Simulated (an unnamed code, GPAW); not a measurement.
# A 12-layer slab of Fe(111): converging a work function

Aim: the settings at which the work function of a 12-layer slab of Fe(111) stops moving.

Program: GPAW 26.7.0 and the unnamed code. Level of theory: unnamed-code plane waves; slab in vacuum with a dipole correction, relaxation, in the first sound run; inputs show where later runs differ. Results are calculated unless marked as measured.

## 1. Starting point

The cell holds 12 atoms: 12 Fe. Its edges and angles: a = 4.059 Å, b = 4.059 Å, c = 25.113 Å, α = 90.0°, β = 90.0°, γ = 60.0°. Vacuum lies along c.

## 2. Relaxation

The atoms are relaxed first, since the surface dipole, and with it the work function, follows the positions of the outer layers. The lowest 5 atoms are held at bulk positions and keep their forces.

File input.yaml:

```yaml
crystal:
  lattice:
    - [4.058792924, 0.0, 0.0]
    - [2.029396462, 3.5150177809, 0.0]
    - [0.0, 0.0, 25.1134739992]
  atoms:
    - { symbol: Fe, position: [0.3333333333, 0.3333333333, 0.3185540957], spin: 2.5 }
    - { symbol: Fe, position: [0.6666666667, 0.6666666667, 0.3515442601], spin: 2.5 }
    - { symbol: Fe, position: [0.0, 0.0, 0.3845344245], spin: 2.5 }
    - { symbol: Fe, position: [0.3333333333, 0.3333333333, 0.417524589], spin: 2.5 }
    - { symbol: Fe, position: [0.6666666667, 0.6666666667, 0.4505147534], spin: 2.5 }
    - { symbol: Fe, position: [0.0, 0.0, 0.4835049178], spin: 2.5 }
    - { symbol: Fe, position: [0.3333333333, 0.3333333333, 0.5164950822], spin: 2.5 }
    - { symbol: Fe, position: [0.6666666667, 0.6666666667, 0.5494852466], spin: 2.5 }
    - { symbol: Fe, position: [0.0, 0.0, 0.582475411], spin: 2.5 }
    - { symbol: Fe, position: [0.3333333333, 0.3333333333, 0.6154655755], spin: 2.5 }
    - { symbol: Fe, position: [0.6666666667, 0.6666666667, 0.6484557399], spin: 2.5 }
    - { symbol: Fe, position: [0.0, 0.0, 0.6814459043], spin: 2.5 }
magnetization:
  spin_polarized: true
kpoints:
  mp_grid: { grid: [9, 9, 1] }
hamiltonian:
  xc: pbe
scf:
  occupations: { method: fermi_dirac, width: 0.1 }
efield:
  axis: 3
  dipole_correction: true
  ramp_width: 0.05
relax:
  f_tol: 0.02
  max_steps: 60
  constraints: [{ sites: [0, 1, 2, 3, 4] }]
output:
  write_potential: true
  write_density: true
  volumetric_format: npy
```

On the command line:

```sh
$ dft run input.yaml --threads 4 --pin off --max-ram 8192MiB --backend cpu --events-out ev --progress --plain --runs-dir out
```

Numbers of over 12 decimals in the logs are rounded to 6 here.

Log:

```text
Engine: dft, aarch64-unknown-linux-gnu
Pseudopotentials: kind: paw
Pseudopotential: Fe, paw, valence charge 16, recommended cutoff 420 eV (normal), Fe.paw
Functional definition: PBE
  parameter kappa = 0.804
  parameter beta = 0.066725
  exchange = pbe_x(kappa = kappa, mu = beta*pi^2/3)
  correlation = pbe_c(beta = beta)
Crystal: 12 atoms, lattice volume = 358.287 Å³
Basis set: ecut = 420 eV, 7043 PW (Γ), exchange–correlation on 60×60×360 points (8 copies of the dense FFT grid, shifted against one another)
Bands: 134, of which v1, the nominal top of the filled ones, is band 96 counted from 1 (95 counted from 0)
Symmetry: 6 space group operations
k-points: 12 of 81 (time reversal used)
Non-local potential: Fe, projectors of the file, l = 0: 3, l = 1: 2, l = 2: 3, l = 3: 1
PAW form: soft (Blöchl's): semilocal exchange-correlation on the pseudo side does not see the compensation charge
PAW one-centre angular grid: Fe, 590 points (default); XC on 64 Gauss nodes
Initial density: superposition of atomic densities (neutral atoms: chi_scale 0, normalization atom)
Starting moments: Σ|m| = 30 μB on 12 of 12 sites
Initial wavefunctions: pseudopotential atomic-orbital guess
Functional: x = pbe(κ = 0.804, μ = 0.219515), c = pbe(β = 0.066725)
SCF iter   1: F=—  HF=-53759.330275 eV  |F-HF|=—  |Δ(HF+E_count)|=         —  Δρ=4.60e-2 (↑1.86e-2 ↓4.60e-2)  dr2=3.49e1  dr2_m=1.55e0  M=28.865 μB ∫|m|=29.263 μB  β_m=1.00  ethr=3.10e-3  p=0.000 e·Å  D=3.11e-13 V/Å  ΔV_dip=-0.00 eV  dr2_dipole=5.22e-8  V_vac-E_F(+/−)=7.55/7.55 eV  ⟨swp⟩=8.3  Hψ=14934  notcnv=0  defer=178
Mixer restart at iter 1: flushing history
efield: sawtooth ramp at fractional position 0.9750 (placed from the atoms, in the widest stretch of the axis that holds none; the zero of the levels goes with the place), width 0.0500; the density the first Hamiltonian is built on has a dipole p = 0.000 e·Å; the dipole correction subtracts the counter field D = 3.11e-13 V/Å, which shifts the + side's vacuum level by -0.00 eV against the − side's; the planar-averaged density in the ramp window peaks in size at 1.9e-6 e/Å³
preconditioner: auto → LDOS  [metal: Δε(μ)=0.014 eV  Ē_g=6.585 eV  σ=0.100 eV  W_gap=0.03  n_scr=96 (ndim 8)  ℏωp=19.2 eV  f_vac=0.529  D(μ)=13.89/eV (n_scr^D=110)]
spin=Collinear: LDOS preconditioning applied to the charge; magnetization (m = ρ↑ − ρ↓) channel mixes plain (no charge-response kernel on spin).
SCF iter   2: F=—  HF=-53754.865479 eV  |F-HF|=—  |Δ(HF+E_count)|=    4.46e0  Δρ=1.38e-2 (↑1.38e-2 ↓1.11e-2)  dr2=5.49e0  dr2_m=2.42e-1  M=29.076 μB ∫|m|=30.128 μB  β_m=0.34  ethr=3.10e-3  p=-0.000 e·Å  D=-1.61e-6 V/Å  ΔV_dip=0.00 eV  dr2_dipole=2.14e-8  V_vac-E_F(+/−)=5.79/5.79 eV  ⟨swp⟩=3.1  Hψ=5916  notcnv=0  defer=294
density mixer auto → msr1: a metal under ldos (density of states about μ 2.85 of a free-electron gas's, 96 screened modes)
SCF iter   3: F=—  HF=-53757.919066 eV  |F-HF|=—  |Δ(HF+E_count)|=    3.05e0  Δρ=6.76e-3 (↑6.76e-3 ↓5.03e-3)  dr2=4.86e-1  dr2_m=5.80e-2  M=29.028 μB ∫|m|=30.302 μB  β_m=0.44  ethr=2.86e-3  p=0.000 e·Å  D=1.47e-7 V/Å  ΔV_dip=-0.00 eV  dr2_dipole=1.74e-8  V_vac-E_F(+/−)=4.72/4.72 eV  ⟨swp⟩=2.4  Hψ=4141  notcnv=0  defer=276
SCF iter   4: F=—  HF=-53760.132620 eV  |F-HF|=—  |Δ(HF+E_count)|=    2.21e0  Δρ=4.54e-3 (↑4.54e-3 ↓3.13e-3)  dr2=8.92e-2  dr2_m=3.48e-2  M=29.208 μB ∫|m|=30.586 μB  β_m=0.70  ethr=2.53e-4  p=-0.000 e·Å  D=-2.16e-6 V/Å  ΔV_dip=0.00 eV  dr2_dipole=1.40e-9  V_vac-E_F(+/−)=4.08/4.08 eV  ⟨swp⟩=2.9  Hψ=5540  notcnv=0  defer=289
SCF iter   5: F=—  HF=-53760.879352 eV  |F-HF|=—  |Δ(HF+E_count)|=         —  Δρ=7.00e-3 (↑7.00e-3 ↓4.52e-3)  dr2=1.32e-1  dr2_m=9.85e-2  M=30.005 μB ∫|m|=31.375 μB  β_m=0.70  ethr=4.64e-5  p=0.000 e·Å  D=1.93e-7 V/Å  ΔV_dip=-0.00 eV  dr2_dipole=5.69e-10  V_vac-E_F(+/−)=3.97/3.97 eV  ⟨swp⟩=2.4  Hψ=6249  notcnv=0  defer=292
SCF iter   6: F=—  HF=-53760.878537 eV  |F-HF|=—  |Δ(HF+E_count)|=   8.14e-4  Δρ=1.94e-3 (↑1.94e-3 ↓1.66e-3)  dr2=2.79e-2  dr2_m=3.25e-3  M=29.961 μB ∫|m|=31.372 μB  β_m=0.69  ethr=4.64e-5  p=-0.000 e·Å  D=-8.81e-8 V/Å  ΔV_dip=0.00 eV  dr2_dipole=1.33e-9  V_vac-E_F(+/−)=3.85/3.85 eV  ⟨swp⟩=2.6  Hψ=6042  notcnv=0  defer=295
SCF iter   7: F=—  HF=-53760.886050 eV  |F-HF|=—  |Δ(HF+E_count)|=   7.51e-3  Δρ=1.82e-3 (↑1.82e-3 ↓7.03e-4)  dr2=9.68e-3  dr2_m=3.33e-3  M=29.978 μB ∫|m|=31.397 μB  β_m=0.59  ethr=1.45e-5  p=-0.000 e·Å  D=-1.21e-6 V/Å  ΔV_dip=0.00 eV  dr2_dipole=3.93e-9  V_vac-E_F(+/−)=3.83/3.83 eV  ⟨swp⟩=2.8  Hψ=7288  notcnv=0  defer=296
SCF iter   8: F=—  HF=-53760.882733 eV  |F-HF|=—  |Δ(HF+E_count)|=   3.32e-3  Δρ=4.75e-4 (↑4.75e-4 ↓3.78e-4)  dr2=5.34e-4  dr2_m=4.91e-4  M=29.977 μB ∫|m|=31.397 μB  β_m=0.73  ethr=5.04e-6  p=-0.000 e·Å  D=-6.03e-7 V/Å  ΔV_dip=0.00 eV  dr2_dipole=1.20e-11  V_vac-E_F(+/−)=3.83/3.83 eV  ⟨swp⟩=2.2  Hψ=4869  notcnv=0  defer=297
SCF iter   9: F=—  HF=-53760.882857 eV  |F-HF|=—  |Δ(HF+E_count)|=   1.25e-4  Δρ=1.77e-4 (↑1.77e-4 ↓1.16e-4)  dr2=2.07e-4  dr2_m=1.74e-5  M=29.988 μB ∫|m|=31.406 μB  β_m=0.68  ethr=2.78e-7  p=-0.000 e·Å  D=-1.51e-7 V/Å  ΔV_dip=0.00 eV  dr2_dipole=4.95e-10  V_vac-E_F(+/−)=3.85/3.85 eV  ⟨swp⟩=2.8  Hψ=6011  notcnv=0  defer=296
SCF iter  10: F=—  HF=-53760.882847 eV  |F-HF|=—  |Δ(HF+E_count)|=   1.04e-5  Δρ=5.49e-5 (↑4.35e-5 ↓5.49e-5)  dr2=2.11e-5  dr2_m=5.26e-6  M=29.991 μB ∫|m|=31.409 μB  β_m=0.82  ethr=1.08e-7  p=0.000 e·Å  D=1.15e-7 V/Å  ΔV_dip=-0.00 eV  dr2_dipole=1.62e-10  V_vac-E_F(+/−)=3.85/3.85 eV  ⟨swp⟩=2.0  Hψ=4301  notcnv=0  defer=295
SCF iter  11: F=—  HF=-53760.882858 eV  |F-HF|=—  |Δ(HF+E_count)|=   1.12e-5  Δρ=8.95e-5 (↑8.95e-5 ↓1.99e-5)  dr2=2.18e-5  dr2_m=6.37e-6  M=29.997 μB ∫|m|=31.414 μB  β_m=0.66  ethr=1.10e-8  p=-0.000 e·Å  D=-2.64e-7 V/Å  ΔV_dip=0.00 eV  dr2_dipole=1.58e-9  V_vac-E_F(+/−)=3.85/3.85 eV  ⟨swp⟩=2.6  Hψ=5642  notcnv=0  defer=296
SCF iter  12: F=—  HF=-53760.882851 eV  |F-HF|=—  |Δ(HF+E_count)|=   7.27e-6  Δρ=2.08e-5 (↑2.08e-5 ↓1.39e-5)  dr2=2.53e-6  dr2_m=2.58e-7  M=29.994 μB ∫|m|=31.411 μB  β_m=0.64  ethr=1.10e-8  p=0.000 e·Å  D=5.18e-8 V/Å  ΔV_dip=-0.00 eV  dr2_dipole=8.67e-12  V_vac-E_F(+/−)=3.85/3.85 eV  ⟨swp⟩=3.1  Hψ=6552  notcnv=0  defer=295
SCF iter  13: F=-53760.882851 eV  HF=-53760.882851 eV  |F-HF|=4.24e-7  |Δ(HF+E_count)|=   6.50e-7  Δρ=8.29e-6 (↑6.28e-6 ↓8.29e-6)  dr2=5.69e-7  dr2_m=5.13e-8  M=29.994 μB ∫|m|=31.412 μB  ethr=1.32e-9  p=-0.000 e·Å  D=-6.89e-9 V/Å  ΔV_dip=0.00 eV  dr2_dipole=5.73e-10  V_vac-E_F(+/−)=3.85/3.85 eV  ⟨swp⟩=9.0  Hψ=22691  notcnv=0
[...]
SCF iter   9: F=-53761.017716 eV  HF=-53761.017725 eV  |F-HF|=8.97e-6  |Δ(HF+E_count)|=   2.34e-6  Δρ=1.57e-5 (↑1.57e-5 ↓1.29e-5)  dr2=6.53e-6  dr2_m=1.13e-7  M=29.298 μB ∫|m|=30.654 μB  ethr=3.21e-9  p=-0.008 e·Å  D=-4.21e-3 V/Å  ΔV_dip=0.11 eV  dr2_dipole=3.01e-6  V_vac-E_F(+/−)=3.97/3.87 eV  ⟨swp⟩=9.5  Hψ=24223  notcnv=0
SCF 3 converged in 9 iterations: F = -53761.017716 eV  dr2 = 6.53e-6
relax step   3: F+E_penalty+E_count = -53761.01771586 eV  Δ(F+E_penalty+E_count) = -3.657e-2 eV  max|allowed force component| = 9.496e-2 eV/Å  Δτ_max = 0.1380 Å  (9 SCF iters, dr2 threshold 1.17e-5 eV, accepted)
[...]
relax step   4: F+E_penalty+E_count = -53761.01887800 eV  Δ(F+E_penalty+E_count) = -1.162e-3 eV  max|allowed force component| = 1.057e-2 eV/Å  Δτ_max = 0.0222 Å  (10 SCF iters, dr2 threshold 5.64e-7 eV, accepted)
iter 1 solved again at ethr=1.19e-11 eV; its pass at ethr=3.10e-3 eV (dr2=2.29e-8 eV) is discarded
SCF iter   1: F=—  HF=-53761.018878 eV  |F-HF|=—  |Δ(HF+E_count)|=         —  Δρ=1.15e-6 (↑1.15e-6 ↓8.44e-7)  dr2=2.28e-8  dr2_m=2.38e-9  M=29.373 μB ∫|m|=30.735 μB  β_m=1.00  ethr=1.19e-11  p=-0.008 e·Å  D=-3.82e-3 V/Å  ΔV_dip=0.10 eV  dr2_dipole=8.93e-9  V_vac-E_F(+/−)=3.96/3.87 eV  ⟨swp⟩=1.4  Hψ=7686  notcnv=0  defer=301
efield: sawtooth ramp at fractional position 0.9750 (handed on by an earlier solve), width 0.0500; the density the first Hamiltonian is built on has a dipole p = -0.008 e·Å; the dipole correction subtracts the counter field D = -3.82e-3 V/Å, which shifts the + side's vacuum level by +0.10 eV against the − side's; the planar-averaged density in the ramp window peaks in size at 1.4e-5 e/Å³
preconditioner: auto → LDOS  [metal: Δε(μ)=0.001 eV  Ē_g=6.123 eV  σ=0.100 eV  W_gap=0.00  n_scr=12 (ndim 8)  ℏωp=19.2 eV  f_vac=0.549  D(μ)=14.00/eV (n_scr^D=110)]
spin=Collinear: LDOS preconditioning applied to the charge; magnetization (m = ρ↑ − ρ↓) channel mixes plain (no charge-response kernel on spin).
SCF iter   2: F=-53761.018878 eV  HF=-53761.018878 eV  |F-HF|=6.99e-8  |Δ(HF+E_count)|=   9.15e-9  Δρ=3.66e-6 (↑8.80e-7 ↓3.66e-6)  dr2=7.93e-8  dr2_m=8.63e-9  M=29.373 μB ∫|m|=30.735 μB  ethr=1.19e-11  p=-0.008 e·Å  D=-3.82e-3 V/Å  ΔV_dip=0.10 eV  dr2_dipole=9.48e-10  V_vac-E_F(+/−)=3.96/3.87 eV  ⟨swp⟩=7.2  Hψ=17977  notcnv=0
SCF 5 converged in 2 iterations: F = -53761.018878 eV  dr2 = 7.93e-8
relax step   5: F+E_penalty+E_count = -53761.01887807 eV  Δ(F+E_penalty+E_count) = -7.161e-8 eV  max|allowed force component| = 1.056e-2 eV/Å  Δτ_max = 0.0000 Å  (2 SCF iters, accepted)
NSCF: frozen V_eff on 12 k-points
the band table was solved once a step of the walk had ended and its energy, with any forces and stress, was formed, with the checks that follow a solve (17984 applications of the Hamiltonian). They found nothing against the state; the energy, forces and stress were not computed again (output.eigenvalues in the input reference)
WARN: The output density's exchange-correlation potential varies sharply where the density is thin. Do not read a vacuum level from v_tot or v_xc, or from such a field of the output density. On a cell that repeats whose density bears no net charge and no dipole along the vacuum's axis use v_es (v_loc + v_h of the components); under efield.dipole_correction with no amplitude use v_es + v_field, which holds any externa [...]
SCF converged after 2 iterations
Stability not checked: this state was not tested for a lower state beside it, because the mixer in use, unlike msr1, does not test its closes by its own steps (another_mixer; see scf.mixing.algorithm and scf.lower_state_search)
Magnetization: 29.3726 μB (110.6863 up, 81.3137 down)
Absolute magnetization: 30.7362 μB (∫|ρ↑−ρ↓|, with the PAW one-centre terms)
Spin contamination: 0.5189 ħ² per cell (⟨S²⟩ above its minimum at these occupations)
Per-site moments (μB) at R_I (Å): [(2.910646, 1.025266), (2.463051, 1.025266), (2.543391, 1.015798), (2.377395, 1.013689), (2.350800, 1.004167), (2.221239, 1.003905), (2.276220, 1.013689), (2.268248, 0.978957), (2.296779, 0.961145), (2.491245, 1.004299), (2.287146, 0.978957), (2.773104, 0.961145)]
Free energy (F): -53761.018878 eV
Harris-Foulkes:  -53761.018878 eV  (|F-HF|=6.99e-8)
Internal energy: -53760.558983 eV  (E = F + TS)
E sigma→0 (E₀):  -53760.788931 eV
Entropy (-TS):   -0.459895 eV (-38.325 meV/atom)
Fermi energy:    4.725635 eV
Dipole field:    D = -0.003794 V/Å  (p = -0.007512 e·Å, saw-weighted, corrected)
Work function:   Φ+ = 3.9629 eV   Φ− = 3.8676 eV
Levels:          The Fermi level and band energies are counted from a zero that moves with the ramp; work functions are not
--- Per-component energies (eV) ---
  E_band       = -5172.968851
  E_kinetic    = 4187.771908
  E_local      = -391209.330398  (includes V_loc(G=0)·N_el)
  E_nonlocal   = 2648.345851
  E_hartree    = 192309.502432
  E_xc         = -1401.979828
  E_vxc        = -1804.283074  (∫ρ·V_xc dr)
  E_paw        = -16412.480889  (= ΣΔE_a)
  E_vpaw       = -3614.415995  (= ΣTr[D̂ρ^β])
  E_aug_tail   = 0.009902  (compensation charges beyond the density's cutoff)
  E_efield     = 0.000014  (sawtooth field / dipole correction)
  E_vefield    = -0.034324  (∫n·V_field dr)
  E_ewald      = 156117.602024
  E_smearing   = -0.459895  (= −TS)
  E_closure    = -0.000000  (closes the sum)
  Σ components = -53761.018878   (vs F -53761.018878, Δ=0.00e0)
--- Forces (eV/Å), atoms counted from 1 ---
  atom   1  Fe     0.00000000     0.00000000     0.78448282
  atom   2  Fe     0.00000000     0.00000000     0.53378033
  atom   3  Fe    -0.00000000     0.00000000    -0.72578227
  atom   4  Fe    -0.00000000     0.00000000    -0.29147611
  atom   5  Fe    -0.00000000     0.00000000    -0.30358709
  atom   6  Fe    -0.00000000     0.00000000     0.00149575
  atom   7  Fe     0.00000000    -0.00000000    -0.00232682
  atom   8  Fe     0.00000000    -0.00000000     0.00195541
  atom   9  Fe    -0.00000000     0.00000000    -0.00679606
  atom  10  Fe    -0.00000000    -0.00000000     0.01055708
  atom  11  Fe    -0.00000000    -0.00000000     0.00207215
  atom  12  Fe     0.00000000     0.00000000    -0.00443998
  max |Σ_I F_I| component: 6.48e-5 eV/Å
--- Band table (eV; the first three rows and the last of 24) ---
  k-point 0 ↑: bands = [... 92 lower, 3.5720, 3.5720, 3.6189, 3.6189, 3.7256, 3.7256, 3.8322, 3.8322, ... 34 higher]
  k-point 1 ↑: bands = [... 92 lower, 3.5176, 3.5676, 3.6369, 3.6897, 3.7226, 3.7592, 3.8119, 3.8170, ... 34 higher]
  k-point 2 ↑: bands = [... 92 lower, 3.5262, 3.5470, 3.6056, 3.6314, 3.6882, 3.7214, 3.7290, 3.7943, ... 34 higher]
  k-point 11 ↓: bands = [... 92 lower, 5.8985, 5.9126, 5.9812, 5.9913, 6.1884, 6.1916, 6.2181, 6.2864, ... 34 higher]
--- Relaxed structure (5 steps of the walk, 5 accepted, 0 SCFs on fresh bases) ---
  F+E_penalty+E_count = -53761.01887807 eV   max|allowed force component| = 1.056e-2 eV/Å
  atoms:
    - { symbol: Fe, position: [0.333333, 0.333333, 0.3185540957] }
    - { symbol: Fe, position: [0.666667, 0.666667, 0.351544] }
    - { symbol: Fe, position: [0.0, 0.0, 0.384534] }
    - { symbol: Fe, position: [0.333333, 0.333333, 0.417525] }
    - { symbol: Fe, position: [0.666667, 0.666667, 0.450515] }
    - { symbol: Fe, position: [-7.2494867438675035e-19, 0, 0.482591] }
    - { symbol: Fe, position: [0.333333, 0.333333, 0.515378] }
    - { symbol: Fe, position: [0.666667, 0.666667, 0.547449] }
    - { symbol: Fe, position: [-2.360547046749108e-18, 0, 0.579499] }
    - { symbol: Fe, position: [0.333333, 0.333333, 0.615646] }
    - { symbol: Fe, position: [0.666667, 0.666667, 0.641949] }
    - { symbol: Fe, position: [-7.270302928954218e-18, 0, 0.672280] }
```

Run time: 4.5 min. Hardware: 4 threads of Arm Neoverse V1, shared host; peak memory 1.6 GiB.

Relaxation path:

| step | energy less that of the first step (eV) | largest force component (eV/Å) |
| --- | --- | --- |
| 1 | 0.0000 | 0.7937 |
| 2 | -0.0983 | 0.4322 |
| 3 | -0.1349 | 0.0950 |
| 4 | -0.1360 | 0.0106 |
| 5 | -0.1360 | 0.0106 |

Forces are held to the 6 operations that the run works with; a distortion that breaks them can't arise in this run.

The atoms that moved most (Å):

| atom | dx | dy | dz | length |
| --- | --- | --- | --- | --- |
| Fe12 | 0.000 | 0.000 | -0.230 | 0.230 |
| Fe11 | 0.000 | 0.000 | -0.163 | 0.163 |
| Fe9 | 0.000 | 0.000 | -0.075 | 0.075 |
| Fe8 | 0.000 | 0.000 | -0.051 | 0.051 |
| Fe7 | 0.000 | 0.000 | -0.028 | 0.028 |
| Fe6 | 0.000 | 0.000 | -0.023 | 0.023 |

Numbers from this step:

| Item | Value |
| --- | --- |
| free energy | -53761.0189 eV |
| smearing term TS | 0.4599 eV |
| magnetization | 29.37 μB |
| absolute magnetization | 30.74 μB |
| symmetry operations | 6 |
| upper work function | 3.963 eV |
| lower work function | 3.868 eV |
| dipole along the normal | -0.007512 e·Å |
| dipole field | -0.003794 V/Å |
| vacuum level above | 8.689 eV |
| vacuum level below | 8.593 eV |

Electrostatic potential energy of an electron (with the applied field's), less the Fermi level, planar mean against z:

z (Å), electrostatic potential energy of an electron (with the applied field's), less the Fermi level, planar mean (eV) and a bar from the least value:
```
      0.0        3.9 ##############################
      0.5        3.9 ##############################
      1.0        3.9 ##############################
      1.5        3.9 ##############################
      2.0        3.9 ##############################
      2.5        3.9 ##############################
      3.0        3.9 ##############################
      3.5        3.9 ##############################
      4.0        3.9 ##############################
      4.5        3.9 ##############################
      5.0        3.9 ##############################
      5.5        3.8 ##############################
      6.0        3.7 #############################
      6.5        3.3 #############################
      7.0        2.1 ##########################
      7.5       -2.5 #################
      8.0       -7.2 ########
      8.5       -9.6 ####
      9.0       -9.4 ####
      9.5       -9.4 ####
     10.0       -9.8 ###
     10.5       -9.1 #####
     11.0       -9.8 ###
     11.5       -9.6 ####
     12.0       -9.4 ####
     12.5       -9.9 ###
     13.0       -9.3 ####
     13.5       -9.9 ###
     14.0       -9.9 ###
     14.5       -8.9 #####
     15.0       -9.3 ####
     15.5      -10.5 ##
     16.0      -11.5 
     16.5      -10.7 ##
     17.0       -6.7 #########
     17.5       -1.2 ####################
     18.0        2.6 ###########################
     18.5        3.6 #############################
     19.0        3.8 ##############################
     19.5        3.9 ##############################
     20.0        4.0 ##############################
     20.5        4.0 ##############################
     21.0        4.0 ##############################
     21.5        4.0 ##############################
     22.0        4.0 ##############################
     22.5        4.0 ##############################
     23.0        4.0 ##############################
     23.5        4.0 ##############################
     24.0        4.0 ##############################
     24.5        4.0 ##############################
```

(Continued in part 2 of 3.)

[Logs are printed without paths, hosts, clocks, repeated set-up lines and the standing remarks that a program may print on its own settings, such as how far it seeks lower states.]

[Hosts, paths, dates, database ids (printed as entryN), source tags and the programs' standing remarks are cut or masked in the printed files.]
